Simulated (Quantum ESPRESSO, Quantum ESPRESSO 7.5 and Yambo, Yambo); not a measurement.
## TeWS (1T monolayer (Janus)): G0W0 with and without spin-orbit coupling

Wanted: the effect of spin-orbit coupling on the quasiparticle gap of TeWS (1T monolayer (Janus)).

Main program and level: Quantum ESPRESSO 7.5 and Yambo 5.3.0; PBE and many-body steps on it, plane waves.

Report form: the programs' logs are mostly left out.

## 1. The starting structure

The cell holds 3 atoms: 1 W, 1 S and 1 Te. Its edges and angles: a = 3.330 Å, b = 3.330 Å, c = 16.000 Å, α = 90.0°, β = 90.0°, γ = 120.0°. Vacuum lies along c.

The structure was relaxed with PBE. The runs that relaxed it are not among those shown. Spin-orbit coupling is left out unless a step names it.

## 2. Empty states on the mesh, 6×6×1 mesh, 72 bands

This step: Quantum ESPRESSO 7.5; DFT, PBE, plane waves, norm-conserving pseudopotentials.

The sums over transitions need many empty states on a uniform mesh; this step solves for them.

pw.in

```
&control
  calculation = 'nscf'
  prefix = 'x'
  outdir = 'o'
  pseudo_dir = 'pseudo'
/
&system
  ibrav = 0
  nat = 3
  ntyp = 3
  ecutwfc = 88.0
  nbnd = 72
  force_symmorphic = .true.
/
&electrons
  conv_thr = 1e-9
  electron_maxstep = 80
  diago_full_acc = .true.
  diago_thr_init = 5e-6
/
ATOMIC_SPECIES
  W 183.84 W.upf
  S 32.06 S.upf
  Te 127.6 Te.upf
CELL_PARAMETERS angstrom
  3.3296837682 -0.0000000000 0.0000000000
  -1.6648418841 2.8835907299 0.0000000000
  0.0000000000 0.0000000000 16.0000000000
ATOMIC_POSITIONS crystal
  W 0.0000000000 0.0000000000 0.5114268546
  S 0.3333333333 0.6666666667 0.6032849268
  Te 0.6666666667 0.3333333333 0.3852882187
K_POINTS automatic
  6 6 1 0 0 0
```

Command:

```bash
$ OMP_NUM_THREADS=1 mpirun -n 4 pw.x -nk 4 -in pw.in > pw.out
```

Wall time 18 s (4 MPI ranks of Arm Neoverse V2, shared host); peak memory 0.73 GiB.

Numbers from this step:

```yaml
gap: 0.4296 eV
k_of_the_valence_top: 0.3333, 0.3333, 0
k_of_the_conduction_bottom: 0.1667, 0.1667, 0
least_direct_gap: 0.6673 eV
k_points_computed: 7
lowest_point_of_the_top_converged_band_above_the_valence_top: 23.91 eV
```

On this mesh the gap is 0.430 eV.

The density comes from a self-consistent run that is not shown.

## 3. Conversion and set-up

This step: Yambo 5.3.0; conversion and set-up on PBE, plane waves, norm-conserving pseudopotentials.

The states are converted to the many-body program's format and the q mesh is built.

Command:

```bash
$ (cd o/x.save; p2y > p2y.log; mv SAVE ../..); yambo > setup.log
```

## 4. Scalar-relativistic

G0W0 replaces the xc potential by the self-energy, built once from these orbitals. Only a window of levels is corrected, while the sums run over the empty bands that the input names.

This step: G0W0 on PBE, plane waves, norm-conserving pseudopotentials.

gw1.in

```
HF_and_locXC
gw0
dyson
ppa
em1d
rim_cut
rim_w
RandQpts= 3000000
RandGvec= 100 RL
CUTGeo= "slab z"
RandGvecW= 9 RL
EXXRLvcs= 88 Ry
VXCRLvcs= 352 Ry
Chimod= "HARTREE"
% BndsRnXp
 1 | 72 |
%
NGsBlkXp= 5.5 Ry
% LongDrXp
 1 | 1 | 0 |
%
% GbndRnge
 1 | 72 |
%
DysSolver= "n"
ExtendOut
PPAPntXp= 27.21138 eV
% QPkrange
 7 | 7 | 21 | 24 |
 5 | 5 | 21 | 24 |
 1 | 1 | 21 | 24 |
%
```

Command:

```bash
$ OMP_NUM_THREADS=1 mpirun -n 4 yambo -F gw1.in -J gw1 -C gw1 > gw1.log
```

Numbers from this step:

```
G0W0 gap on the points computed              : 0.7032 eV
starting gap on the mesh                     : 0.4296 eV
k of the valence top                         : 0.3333, 0.3333, 0
k of the conduction bottom                   : 0.1667, 0.1667, 0
least direct G0W0 gap on the computed points : 0.9959 eV
Z at the valence top                         : 0.6733
Z at the conduction bottom                   : 0.6657
```

The gap on the mesh goes from 0.43 eV to 0.70 eV, a correction of +0.27 eV.

## 5. Empty states on the mesh, 6×6×1 mesh, 144 bands

This step: Quantum ESPRESSO 7.5; DFT, PBE with spin-orbit coupling, plane waves, norm-conserving pseudopotentials.

pw.in: that of step 2 with these lines changed.

```diff
@@ -11,4 +11,6 @@
   ecutwfc = 88.0
-  nbnd = 72
+  nbnd = 144
   force_symmorphic = .true.
+  noncolin = .true.
+  lspinorb = .true.
 /
```

Command:

```bash
$ OMP_NUM_THREADS=1 mpirun -n 4 pw.x -nk 4 -in pw.in > pw.out
```

Elapsed: 94 s, on 4 MPI ranks; peak memory 1.8 GiB; 6.3 min of CPU time.

Numbers from this step:

| Quantity | Value |
| --- | --- |
| gap | 0.2406 eV |
| k of the valence top | 0.3333, 0.3333, 0 |
| k of the conduction bottom | 0.1667, 0.1667, 0 |
| least direct gap | 0.4972 eV |
| k points computed | 7 |
| lowest point of the top converged band, above the valence top | 23.95 eV |

On this mesh the gap is 0.241 eV.

The density comes from a self-consistent run that is not shown, made with spin-orbit coupling and fully relativistic files.

## 6. Conversion and set-up

This step: Yambo 5.3.0; conversion and set-up on PBE with spin-orbit coupling, plane waves, norm-conserving pseudopotentials.

Command:

```bash
$ (cd o/x.save; p2y > p2y.log; mv SAVE ../..); yambo > setup.log
```

## 7. With spin-orbit coupling

This step: G0W0 on PBE with spin-orbit coupling, plane waves, norm-conserving pseudopotentials.

gw3.in

```
HF_and_locXC
gw0
dyson
ppa
em1d
rim_cut
rim_w
RandQpts= 3000000
RandGvec= 100 RL
CUTGeo= "slab z"
RandGvecW= 9 RL
EXXRLvcs= 88 Ry
VXCRLvcs= 352 Ry
Chimod= "HARTREE"
% BndsRnXp
 1 | 144 |
%
NGsBlkXp= 5.5 Ry
% LongDrXp
 1 | 1 | 0 |
%
% GbndRnge
 1 | 144 |
%
DysSolver= "n"
ExtendOut
PPAPntXp= 27.21138 eV
% QPkrange
 7 | 7 | 41 | 48 |
 5 | 5 | 41 | 48 |
 1 | 1 | 41 | 48 |
%
```

Command:

```bash
$ OMP_NUM_THREADS=1 mpirun -n 4 yambo -F gw3.in -J gw3 -C gw3 > gw3.log
```

This step gave:

| Quantity | Value |
| --- | --- |
| G0W0 gap on the points computed | 0.4951 eV |
| starting gap on the mesh | 0.2406 eV |
| k of the valence top | 0.3333, 0.3333, 0 |
| k of the conduction bottom | 0.1667, 0.1667, 0 |
| least direct G0W0 gap on the computed points | 0.7928 eV |
| Z at the valence top | 0.6634 |
| Z at the conduction bottom | 0.6533 |

Against G0W0 in Yambo (6×6×1 mesh, 72 bands, screening to 74.8 eV, Godby-Needs plasmon pole), the gap moves by −0.208 eV.

## 8. Side by side

| run | mesh | bands | screening cutoff (eV) | DFT gap (eV) | gap on the mesh (eV) | direct (eV) |
| --- | --- | --- | --- | --- | --- | --- |
| scalar-relativistic | 6×6×1 | 72 | 74.8 | 0.430 | 0.703 | 0.996 |
| with spin-orbit coupling | 6×6×1 | 144 | 74.8 | 0.241 | 0.495 | 0.793 |

## 9. Results

* scalar-relativistic: 0.703 eV
* with spin-orbit coupling: 0.495 eV
* known limits: not at the basis limit; no spin-orbit coupling in some runs

What this shows: With spin-orbit coupling: −0.208 eV against scalar-relativistic, −0.189 eV of it in the start. Bands and cutoff are finite, so the gap is not at the basis limit. The miss can reach some tenths of an eV and take either sign; the mesh is an error of its own. In the G0W0 runs levels were corrected at 3 k points alone, so a gap called «on the mesh» is the least over those, and an edge elsewhere would be missed. A denser mesh or path gives a starting gap of 0.27 eV: the GW mesh misses a band edge, so its gaps are not the fundamental one.

[Paths, hosts, dates, memory and timing lines, banners, echoed tables and standing remarks are left out of the program output.]

[Logs are printed without paths, hosts, clocks, repeated set-up lines and the standing remarks that a program may print on its own settings, such as how far it seeks lower states.]

[Runs of the session that timed out or met a known fault of the program may be left out.]

[Hosts, paths, dates, database ids (printed as entryN), source tags and the programs' standing remarks are cut or masked in the printed files.]
